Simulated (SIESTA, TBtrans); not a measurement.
## Transport through 21 atomic layers of InAs(001), As-terminated, between W(100) leads (relaxed at zero bias, lead layers held)

Aim: how much does the transmission of 21 atomic layers of InAs(001), As-terminated, between W(100) leads (relaxed at zero bias, lead layers held) hang on the level of theory, and what does each level cost? The current runs along the third cell vector; the first and last atoms are layers of the leads.

Method: PBE, numerical atomic orbitals (DZP), PseudoDojo norm-conserving files converted to PSML; other levels are named step by step, in the first sound run; inputs show where later runs differ, in SIESTA 5.4.2 and TBtrans 5.4.2.

Most raw output is cut from this account.

## 1. Set-up

The cell holds 47 atoms: 26 W, 11 As and 10 In. Its edges and angles: a = 4.497 Å, b = 4.497 Å, c = 52.896 Å, α = 90.0°, β = 90.0°, γ = 90.0°. Regions: left electrode layer, 8 atoms (8 W); scattering region, 31 atoms (10 W, 11 As and 10 In); right electrode layer, 8 atoms (8 W). The structure's axis is c.

## 2. Relaxation with the leads held

Contact distances set the coupling to the leads, so they are relaxed before any transport step; the lead layers are held so that they stay copies of the electrode cell.

File RELAX.fdf:

```
SystemLabel RELAX
NumberOfAtoms 47
NumberOfSpecies 3
%block ChemicalSpeciesLabel
  1 74 W
  2 33 As
  3 49 In
%endblock ChemicalSpeciesLabel
LatticeConstant 1.0 Ang
%block LatticeVectors
  4.497199 0.000000 0.000000
  0.000000 4.497199 0.000000
  0.000000 0.000000 52.895923
%endblock LatticeVectors
AtomicCoordinatesFormat Ang
%block AtomicCoordinatesAndAtomicSpecies
  0.000000 0.000000 0.795000 1
  2.248600 2.248600 0.795000 1
  2.248600 0.000000 2.385000 1
  0.000000 2.248600 2.385000 1
  0.000000 0.000000 3.975000 1
  2.248600 2.248600 3.975000 1
  2.248600 0.000000 5.565000 1
  0.000000 2.248600 5.565000 1
  0.000000 0.000000 7.155000 1
  2.248600 2.248600 7.155000 1
  2.248600 0.000000 8.745000 1
  0.000000 2.248600 8.745000 1
  0.000000 0.000000 10.560461 2
  2.248600 0.000000 12.069711 3
  2.248600 2.248600 13.578961 2
  0.000000 2.248600 15.088211 3
  0.000000 0.000000 16.597461 2
  2.248600 0.000000 18.106711 3
  2.248600 2.248600 19.615961 2
  0.000000 2.248600 21.125211 3
  0.000000 0.000000 22.634461 2
  2.248600 0.000000 24.143711 3
  2.248600 2.248600 25.652961 2
  0.000000 2.248600 27.162211 3
  0.000000 0.000000 28.671461 2
  2.248600 0.000000 30.180711 3
  2.248600 2.248600 31.689961 2
  0.000000 2.248600 33.199211 3
  0.000000 0.000000 34.708461 2
  2.248600 0.000000 36.217711 3
  2.248600 2.248600 37.726961 2
  0.000000 2.248600 39.236211 3
  0.000000 0.000000 40.745461 2
  2.248600 0.000000 42.560923 1
  0.000000 2.248600 42.560923 1
  0.000000 0.000000 44.150923 1
  2.248600 2.248600 44.150923 1
  2.248600 0.000000 45.740923 1
  0.000000 2.248600 45.740923 1
  0.000000 0.000000 47.330923 1
  2.248600 2.248600 47.330923 1
  2.248600 0.000000 48.920923 1
  0.000000 2.248600 48.920923 1
  0.000000 0.000000 50.510923 1
  2.248600 2.248600 50.510923 1
  2.248600 0.000000 52.100923 1
  0.000000 2.248600 52.100923 1
%endblock AtomicCoordinatesAndAtomicSpecies
XC.Functional GGA
XC.Authors PBE
PAO.BasisSize DZP
PAO.EnergyShift 0.01 Ry
PAO.SplitNorm 0.15
Mesh.Cutoff 200 Ry
ElectronicTemperature 1200 K
Spin non-polarized
MaxSCFIterations 100
SCF.MustConverge false
SCF.DM.Tolerance 0.001
SCF.H.Tolerance 0.01 eV
SCF.Mixer.Method Pulay
SCF.Mixer.Weight 0.1
SCF.Mixer.History 8
WriteMullikenPop 1
%block kgrid.MonkhorstPack
  3 0 0 0.0
  0 3 0 0.0
  0 0 1 0.0
%endblock kgrid.MonkhorstPack
MD.TypeOfRun Broyden
MD.Steps 14
MD.MaxForceTol 0.1 eV/Ang
MD.MaxDispl 0.15 Ang
Geometry.Must.Converge false
WriteForces true
WriteMDXmol true
%block Geometry.Constraints
  atom [1 -- 8]
  atom [40 -- 47]
%endblock Geometry.Constraints
```

Run with:

```console
OMP_NUM_THREADS=1 mpirun -n 4 siesta RELAX.fdf > relax.out
```

Run time: 17 min. Hardware: 4 MPI ranks of Arm Neoverse V1, shared host; peak memory 1.4 GiB.

Relaxation path:

```
step  energy less that of the first step (eV)
   1                                   0.0000
   2                                  -0.2514
   3                                  -0.8990
   4                                  -1.2430
   5                                  -1.2082
   6                                  -1.3297
   7                                  -1.3317
   8                                  -1.3432
```

The atoms that moved most (Å):

```csv
atom,dx,dy,dz,length
As33,0.000,0.000,0.448,0.448
As13,0.000,0.000,-0.445,0.445
W12,0.000,0.000,-0.067,0.067
W37,0.000,0.000,-0.066,0.066
W34,0.000,0.000,0.063,0.063
W10,0.000,0.000,0.061,0.061
In16,0.000,0.000,0.039,0.039
In30,0.000,0.000,-0.035,0.035
```

This step gave:

```
free energy                            : -103451.7235 eV
Fermi energy                           : -3.461 eV
orbitals                               : 872
largest force component on a free atom : 0.09741 eV/Å
geometry steps                         : 9
```

The path lists 8 of the run's 9 geometries; the energy of the last one is missing from the table. From the first geometry to the last the energy changes by -1.35 eV.

## 3. One principal layer of the lead

This step: PBE, numerical atomic orbitals (DZP), PseudoDojo norm-conserving files converted to PSML; periodic bulk run (SIESTA 5.4.2).

System of this step: principal layer of the lead. The cell holds 8 atoms: 8 W. Cell: a = 4.497 Å, b = 4.497 Å, c = 6.360 Å, α = 90.0°, β = 90.0°, γ = 90.0°. The structure's axis is c.

The half-infinite leads enter through self-energies, which come from the Hamiltonian of one bulk principal layer. This run also gives the lead's Fermi level, to which the junction is matched.

File ELEC.fdf:

```
SystemLabel ELEC
NumberOfAtoms 8
NumberOfSpecies 3
%block ChemicalSpeciesLabel
  1 74 W
  2 33 As
  3 49 In
%endblock ChemicalSpeciesLabel
LatticeConstant 1.0 Ang
%block LatticeVectors
  4.497199 0.000000 0.000000
  0.000000 4.497199 0.000000
  0.000000 0.000000 6.360000
%endblock LatticeVectors
AtomicCoordinatesFormat Ang
%block AtomicCoordinatesAndAtomicSpecies
  0.000000 0.000000 0.795000 1
  2.248600 2.248600 0.795000 1
  2.248600 0.000000 2.385000 1
  0.000000 2.248600 2.385000 1
  0.000000 0.000000 3.975000 1
  2.248600 2.248600 3.975000 1
  2.248600 0.000000 5.565000 1
  0.000000 2.248600 5.565000 1
%endblock AtomicCoordinatesAndAtomicSpecies
XC.Functional GGA
XC.Authors PBE
PAO.BasisSize DZP
PAO.EnergyShift 0.01 Ry
PAO.SplitNorm 0.15
Mesh.Cutoff 300 Ry
ElectronicTemperature 300 K
Spin non-polarized
MaxSCFIterations 200
SCF.MustConverge true
SCF.DM.Tolerance 0.0001
SCF.H.Tolerance 0.001 eV
SCF.Mixer.Method Pulay
SCF.Mixer.Weight 0.05
SCF.Mixer.History 10
WriteMullikenPop 1
%block kgrid.MonkhorstPack
  6 0 0 0.0
  0 6 0 0.0
  0 0 16 0.0
%endblock kgrid.MonkhorstPack
Diag.ParallelOverK true
TS.HS.Save true
TS.DE.Save true
```

Run with:

```console
OMP_NUM_THREADS=1 mpirun -n 4 siesta ELEC.fdf > periodic.lead.out
```

Wall time 25 s (4 MPI ranks); peak memory 0.88 GiB.

Numbers from this step:

* free energy: -16505.7002 eV
* Fermi energy: -2.968 eV
* orbitals: 152
* largest coupling past the next principal layer: 0 eV

SIESTA lists orbital radii in bohr. The longest on the lead's atoms, 6.68 bohr, is 3.54 Å, so two such orbitals overlap up to 7.07 Å; the nearest atoms of layers two apart are 8.26 Å apart. The projectors of the pseudopotentials let the Hamiltonian reach a little farther than the overlap.

A principal layer may touch only the next one. The stored Hamiltonian has no element past the next layer.

## 4. Self-consistent junction, 0 V, case PBE, DZP, periodic

This step: PBE, numerical atomic orbitals (DZP), PseudoDojo norm-conserving files converted to PSML; periodic run of the junction (SIESTA 5.4.2).

System of this step: 21 atomic layers of InAs(001), As-terminated, between W(100) leads as built, then relaxed. The cell holds 47 atoms: 26 W, 11 As and 10 In. Cell: a = 4.497 Å, b = 4.497 Å, c = 52.896 Å, α = 90.0°, β = 90.0°, γ = 90.0°. Regions: left electrode layer, 8 atoms (8 W); scattering region, 31 atoms (10 W, 11 As and 10 In); right electrode layer, 8 atoms (8 W). The structure's axis is c.

The junction runs as a periodic cell, and its Hamiltonian is saved for the transmission.

File DEV.fdf:

```
SystemLabel DEV
NumberOfAtoms 47
NumberOfSpecies 3
%block ChemicalSpeciesLabel
  1 74 W
  2 33 As
  3 49 In
%endblock ChemicalSpeciesLabel
LatticeConstant 1.0 Ang
%block LatticeVectors
  4.497199 0.000000 0.000000
  0.000000 4.497199 0.000000
  0.000000 0.000000 52.895923
%endblock LatticeVectors
AtomicCoordinatesFormat Ang
%block AtomicCoordinatesAndAtomicSpecies
  0.000000 0.000000 0.795000 1
  2.248600 2.248600 0.795000 1
  2.248600 0.000000 2.385000 1
  0.000000 2.248600 2.385000 1
  0.000000 0.000000 3.975000 1
  2.248600 2.248600 3.975000 1
  2.248600 0.000000 5.565000 1
  0.000000 2.248600 5.565000 1
  0.000001 0.000001 7.138191 1
  2.248600 2.248600 7.216359 1
  2.248600 0.000000 8.724613 1
  0.000000 2.248600 8.677802 1
  0.000000 0.000000 10.115232 2
  2.248600 0.000000 12.035017 3
  2.248600 2.248600 13.582876 2
  0.000000 2.248600 15.127017 3
  0.000000 0.000000 16.614802 2
  2.248600 0.000000 18.119122 3
  2.248600 2.248600 19.610573 2
  0.000000 2.248600 21.125342 3
  0.000000 0.000000 22.632731 2
  2.248600 0.000000 24.146443 3
  2.248600 2.248600 25.658535 2
  0.000000 2.248600 27.162312 3
  -0.000000 0.000000 28.667903 2
  2.248600 0.000000 30.174466 3
  2.248600 2.248600 31.686477 2
  0.000000 2.248600 33.187639 3
  0.000000 0.000000 34.701779 2
  2.248600 0.000000 36.182373 3
  2.248600 2.248600 37.716566 2
  0.000000 2.248600 39.269484 3
  0.000000 0.000001 41.193327 2
  2.248600 0.000000 42.623941 1
  0.000000 2.248600 42.574400 1
  0.000000 0.000000 44.167164 1
  2.248601 2.248601 44.084766 1
  2.248600 0.000000 45.747800 1
  0.000000 2.248600 45.752992 1
  0.000000 0.000000 47.330923 1
  2.248600 2.248600 47.330923 1
  2.248600 0.000000 48.920923 1
  0.000000 2.248600 48.920923 1
  0.000000 0.000000 50.510923 1
  2.248600 2.248600 50.510923 1
  2.248600 0.000000 52.100923 1
  0.000000 2.248600 52.100923 1
%endblock AtomicCoordinatesAndAtomicSpecies
XC.Functional GGA
XC.Authors PBE
PAO.BasisSize DZP
PAO.EnergyShift 0.01 Ry
PAO.SplitNorm 0.15
Mesh.Cutoff 300 Ry
ElectronicTemperature 300 K
Spin non-polarized
MaxSCFIterations 200
SCF.MustConverge true
SCF.DM.Tolerance 0.0001
SCF.H.Tolerance 0.001 eV
SCF.Mixer.Method Pulay
SCF.Mixer.Weight 0.05
SCF.Mixer.History 10
WriteMullikenPop 1
%block kgrid.MonkhorstPack
  6 0 0 0.0
  0 6 0 0.0
  0 0 2 0.0
%endblock kgrid.MonkhorstPack
%block TS.Elecs
  Left
  Right
%endblock TS.Elecs
%block TS.Elec.Left
  HS ELEC.TSHS
  DM-init bulk
  chemical-potential Left
  semi-inf-direction -A3
  electrode-position 1
  bulk true
  Eta 0.0001 eV
  Out-of-core true
  tbt.Out-of-core false
%endblock TS.Elec.Left
%block TS.Elec.Right
  HS ELEC.TSHS
  DM-init bulk
  chemical-potential Right
  semi-inf-direction +A3
  electrode-position end -1
  bulk true
  Eta 0.0001 eV
  Out-of-core true
  tbt.Out-of-core false
%endblock TS.Elec.Right
%block TS.ChemPots
  Left
  Right
%endblock TS.ChemPots
%block TS.ChemPot.Left
  mu V/2
  contour.eq
    begin
      C-Left
      T-Left
    end
%endblock TS.ChemPot.Left
%block TS.Contour.C-Left
  part circle
  from -100.0 eV + V/2 to -10 kT + V/2
  points 40
  method g-legendre
%endblock TS.Contour.C-Left
%block TS.Contour.T-Left
  part tail
  from prev to inf
  points 10
  method g-fermi
%endblock TS.Contour.T-Left
%block TS.ChemPot.Right
  mu -V/2
  contour.eq
    begin
      C-Right
      T-Right
    end
%endblock TS.ChemPot.Right
%block TS.Contour.C-Right
  part circle
  from -100.0 eV - V/2 to -10 kT - V/2
  points 40
  method g-legendre
%endblock TS.Contour.C-Right
%block TS.Contour.T-Right
  part tail
  from prev to inf
  points 10
  method g-fermi
%endblock TS.Contour.T-Right
TS.Elecs.Neglect.Principal true
TS.Contours.Eq.Pole 2.5 eV
%block TS.Contours.nEq
  neq
%endblock TS.Contours.nEq
%block TS.Contour.nEq.neq
  part line
  from -|V|/2 - 5 kT to |V|/2 + 5 kT
  delta 0.02 eV
  method mid-rule
%endblock TS.Contour.nEq.neq
Diag.ParallelOverK true
SaveElectrostaticPotential true
DM.UseSaveDM true
SolutionMethod diagon
TS.HS.Save true
```

Run with:

```console
OMP_NUM_THREADS=1 mpirun -n 4 siesta DEV.fdf > periodic.scf0.out
```

Elapsed: 17 min, on 4 MPI ranks; peak memory 2.1 GiB.

This step gave:

```
free energy  : -103452.2967 eV
Fermi energy : -3.430 eV
orbitals     : 872
lead step    : 0.05814 eV
```

This run is periodic; the leads' self-energies come in only at the next step. Counted from each run's Fermi level, the end layer's on-site energies lie 0.058 eV from those of the bulk electrode, a step that scatters a little. The largest force on an atom between the electrode layers is 0.40 eV/Å.

## 5. T(E) at 0 V, case PBE, DZP, periodic

This step: PBE, numerical atomic orbitals (DZP), PseudoDojo norm-conserving files converted to PSML; Hamiltonian of the periodic cell between leads' self-energies (TBtrans 5.4.2).

T(E) comes from the Green function of the saved Hamiltonian with both leads attached, energy by energy.

File TBT.fdf:

```
TS.Voltage 0 eV
TBT.HS DEV.TSHS
%block TBT.k
  6 0 0 0.0
  0 6 0 0.0
  0 0 1 0.0
%endblock TBT.k
%block TBT.Contour.line
  from -1.02 eV to 1.02 eV
  delta 0.04 eV
  method mid-rule
%endblock TBT.Contour.line
TBT.T.Bulk true
TBT.DOS.Gf true
TBT.T.Eig 3
TBT.Elecs.Eta 0.0001 eV
%include DEV.fdf
```

Run with:

```console
OMP_NUM_THREADS=1 mpirun -n 4 tbtrans TBT.fdf > periodic.tbt0.out
```

It took 1.8 min on 4 MPI ranks; peak memory 0.29 GiB.

Numbers from this step:

| Quantity | Value |
| --- | --- |
| transmission at the Fermi level | 0.001268 |
| open channels of the lead | 2.166 |
| conductance | 0.002409 G₀ |
| conductance per area | 9.23e11 S/m² |

One spin. Table of transmission by energy, zero at the Fermi level:

```csv
energy (eV),transmission
-1.000,0.00172
-0.960,0.00212
-0.880,0.0797
-0.840,0.00642
-0.800,0.00244
-0.720,0.102
-0.680,7.1e-4
-0.640,4.2e-4
-0.560,6.8e-5
-0.520,8.5e-5
-0.440,8.9e-4
-0.400,0.0152
-0.360,0.00384
-0.280,3.6e-4
-0.240,4.5e-4
-0.200,4.1e-4
-0.120,0.00599
-0.080,0.0132
-0.040,0.00375
0.000,0.00127
0.040,8.7e-4
0.080,5.8e-4
0.120,5.4e-4
0.200,0.00241
0.240,0.00438
0.280,0.00487
0.360,0.0116
0.400,0.0219
0.440,0.0338
0.520,0.0302
0.560,0.0390
0.600,0.113
0.640,0.0986
0.680,0.172
0.720,0.157
0.800,0.0856
0.840,0.0481
0.880,0.0572
0.960,0.130
1.000,0.161
```

At the mean Fermi level; k in fractions of b1, b2. Transmission by k:

```
     k1      k2   weight         t
-0.3333       0  0.05556  0.001848
-0.1667       0  0.05556  0.009506
      0       0  0.02778   1.03e-7
    0.5       0  0.02778   3.39e-9
-0.3333  0.1667  0.05556   1.27e-8
-0.1667  0.1667  0.05556   1.99e-5
      0  0.1667  0.05556  0.009009
 0.1667  0.1667  0.05556   1.99e-5
 0.3333  0.1667  0.05556   1.27e-8
    0.5  0.1667  0.05556  5.63e-16
-0.3333  0.3333  0.05556   2.09e-8
-0.1667  0.3333  0.05556   1.03e-8
      0  0.3333  0.05556  0.002413
 0.1667  0.3333  0.05556   1.03e-8
 0.3333  0.3333  0.05556   2.09e-8
    0.5  0.3333  0.05556   1.51e-8
-0.3333     0.5  0.05556   1.30e-8
-0.1667     0.5  0.05556  3.67e-16
      0     0.5  0.02778   6.46e-9
    0.5     0.5  0.02778   2.63e-7
```

Mulliken DOS an atom, one spin over height of the atomic layer and energy from the Fermi level.

log10 of the mean of each cell in states/eV. Values, 12 rows by 16 columns:
```
-0.3 -0.7 -0.8 -0.9 -1.0 -1.2 -1.3 -1.4 -1.3 -1.2 -1.1 -1.0 -0.8 -0.8 -0.3  0.8
-0.4 -0.7 -0.8 -1.1 -1.2 -1.1 -1.2 -1.1 -1.1 -1.1 -1.2 -1.2 -0.9 -0.8 -0.4  0.4
-0.4 -0.7 -0.8 -1.0 -1.1 -1.0 -1.0 -0.9 -0.9 -1.0 -1.1 -1.1 -0.9 -0.8 -0.4  0.2
-0.4 -0.6 -0.9 -1.4 -1.5 -1.6 -1.6 -1.6 -1.6 -1.6 -1.5 -1.3 -1.1 -0.7 -0.4  0.1
-0.6 -0.8 -1.1 -1.5 -1.8 -2.0 -2.0 -2.3 -2.1 -2.0 -1.9 -1.7 -1.3 -0.9 -0.6 -0.2
-0.5 -0.7 -0.9 -1.4 -1.7 -2.1 -2.4 -2.7 -2.5 -2.3 -2.0 -1.5 -1.2 -0.8 -0.4 -0.3
-0.5 -0.7 -0.9 -1.2 -1.4 -1.6 -2.0 -2.5 -2.2 -1.8 -1.5 -1.2 -1.0 -0.9 -0.5 -0.3
-0.5 -0.6 -0.8 -1.4 -1.8 -2.1 -2.4 -2.8 -2.6 -2.2 -2.0 -1.4 -0.9 -0.7 -0.4 -0.3
-0.4 -0.7 -0.9 -1.3 -1.6 -2.1 -2.2 -2.2 -2.4 -2.3 -2.1 -1.7 -1.3 -1.1 -0.4 -0.2
-0.3 -0.7 -1.1 -1.7 -2.0 -2.2 -2.1 -2.0 -2.1 -2.2 -2.0 -1.7 -1.3 -0.9 -0.2  0.5
-0.5 -0.9 -1.3 -1.2 -1.1 -0.8 -0.7 -0.6 -0.8 -0.8 -0.9 -1.1 -1.3 -1.3 -0.4  0.8
-0.5 -0.9 -1.1 -1.2 -1.1 -1.1 -1.1 -1.2 -1.2 -1.2 -1.1 -1.1 -1.2 -1.2 -0.5  0.3
```
Columns: height of the atomic layer (Å) from 7.18 to 45.8 (not evenly spaced); rows upwards: energy from the Fermi level (eV) from -1 to 1.

One spin. The open channels of the lead by energy, zero at the Fermi level:

```csv
energy (eV),open channels of the lead
-1.000,2.72
-0.920,2.72
-0.800,2.72
-0.720,2.72
-0.600,2.72
-0.520,2.50
-0.440,2.61
-0.320,2.39
-0.240,2.39
-0.160,2.28
-0.040,2.10
0.000,2.17
0.040,2.28
0.160,2.72
0.240,2.83
0.320,3.28
0.440,3.61
0.520,3.61
0.600,3.83
0.720,4.55
0.800,4.78
0.920,4.78
1.000,4.55
```

One spin; device region. Table of density of states, device by energy, zero at the Fermi level; read off at these points:

energy (eV), density of states, device (states/eV) and a bar:
```
   -1.000       10.8 ######
   -0.920        9.3 #####
   -0.880       13.2 ########
   -0.800       16.1 ##########
   -0.720       41.5 ##############################
   -0.640       18.3 ############
   -0.600       19.8 #############
   -0.520        6.3 ##
   -0.440        5.1 #
   -0.360        5.6 ##
   -0.320        5.2 #
   -0.240        8.6 ####
   -0.160        3.7 
   -0.120        5.2 #
   -0.080        7.7 ###
   -0.040        4.9 #
    0.000        3.6 
    0.040        5.9 ##
    0.120        5.7 ##
    0.160        3.4 
    0.240        3.5 
    0.320        6.5 ##
    0.360        8.8 ####
    0.440        8.3 ####
    0.520        7.9 ####
    0.600       11.4 ######
    0.640        9.9 #####
    0.720       11.8 #######
    0.800       14.7 #########
    0.880       23.1 ################
    0.920       30.2 #####################
    0.960       34.1 ########################
    1.000       29.2 ####################
```

Table of eigenchannel transmission by energy, zero at the Fermi level:

| energy (eV) | channel 1 | channel 2 | channel 3 |
| --- | --- | --- | --- |
| -1.000 | 0.00153 | 1.9e-4 | 2.7e-7 |
| -0.960 | 0.00184 | 2.8e-4 | 4.1e-7 |
| -0.880 | 0.0730 | 0.00667 | 6.3e-7 |
| -0.840 | 0.00587 | 5.5e-4 | 2.6e-7 |
| -0.800 | 0.00233 | 1.1e-4 | 6.9e-8 |
| -0.720 | 0.102 | 6.3e-5 | 2.0e-6 |
| -0.680 | 6.7e-4 | 4.5e-5 | 1.2e-6 |
| -0.640 | 2.7e-4 | 1.5e-4 | 6.1e-8 |
| -0.560 | 5.6e-5 | 1.2e-5 | 1.2e-7 |
| -0.520 | 8.1e-5 | 3.3e-6 | 4.3e-7 |
| -0.440 | 8.9e-4 | 8.9e-7 | 3.4e-9 |
| -0.400 | 0.0152 | 5.8e-7 | 3.0e-9 |
| -0.360 | 0.00384 | 4.0e-7 | 3.0e-9 |
| -0.280 | 3.6e-4 | 2.3e-7 | 2.3e-9 |
| -0.240 | 4.5e-4 | 1.6e-7 | 1.9e-9 |
| -0.200 | 4.1e-4 | 3.2e-8 | 1.7e-9 |
| -0.120 | 0.00599 | 1.1e-7 | 1.2e-9 |
| -0.080 | 0.0132 | 8.2e-8 | 3.0e-9 |
| -0.040 | 0.00375 | 4.5e-8 | 4.3e-10 |
| 0.000 | 0.00127 | 3.3e-8 | 4.6e-10 |
| 0.040 | 8.7e-4 | 4.7e-8 | 8.6e-10 |
| 0.080 | 5.8e-4 | 4.2e-8 | 1.1e-9 |
| 0.120 | 5.4e-4 | 4.0e-8 | 8.8e-10 |
| 0.200 | 0.00236 | 4.2e-5 | 6.8e-10 |
| 0.240 | 0.00417 | 2.1e-4 | 6.2e-10 |
| 0.280 | 0.00440 | 4.8e-4 | 5.7e-10 |
| 0.360 | 0.00902 | 0.00261 | 5.4e-10 |
| 0.400 | 0.0179 | 0.00399 | 5.6e-10 |
| 0.440 | 0.0292 | 0.00462 | 5.7e-10 |
| 0.520 | 0.0224 | 0.00775 | 6.8e-10 |
| 0.560 | 0.0275 | 0.0115 | 7.9e-10 |
| 0.640 | 0.0807 | 0.0179 | 1.3e-9 |
| 0.680 | 0.151 | 0.0215 | 1.7e-9 |
| 0.720 | 0.140 | 0.0175 | 2.6e-9 |
| 0.800 | 0.0782 | 0.00734 | 6.4e-9 |
| 0.840 | 0.0420 | 0.00609 | 9.8e-9 |
| 0.880 | 0.0384 | 0.0189 | 1.5e-8 |
| 0.960 | 0.114 | 0.0158 | 2.5e-8 |
| 1.000 | 0.152 | 0.00838 | 2.9e-8 |

The conductance is 0.00241 G0. That is a thermal mean; T at the Fermi level itself gives 0.00127 G0. The layers next to the electrodes carry up to 6.2 times the density of states of their neighbours, as a mean over the energy window, which a clean join to the bulk electrodes would not give, so these densities of states aren't the junction's own. In two junctions of this kind that were run again with their own Hamiltonian in the electrode layers, the excess vanished and the conductance moved by 4 and 5 % (one of them with a smaller broadening too); single k-points can move more. A single transverse k-point gives 42 % of T at the Fermi level, so the value hangs on the mesh. By hand: With G0 = 2e²/h = 77.48 µS, G = 0.00241 × 77.48 µS = 0.187 µS, a resistance of 5.36 MΩ a cell. Per area that is a resistance of 1.08 Ω µm². The largest transmission lies at k = (-0.17, 0.00), 0.0095.

(Part 1 of 2 ends here.)

[Logs are printed without paths, hosts, clocks, repeated set-up lines and the standing remarks that a program may print on its own settings, such as how far it seeks lower states.]

[Hosts, paths, dates, database ids (printed as entryN), source tags and the programs' standing remarks are cut or masked in the printed files.]
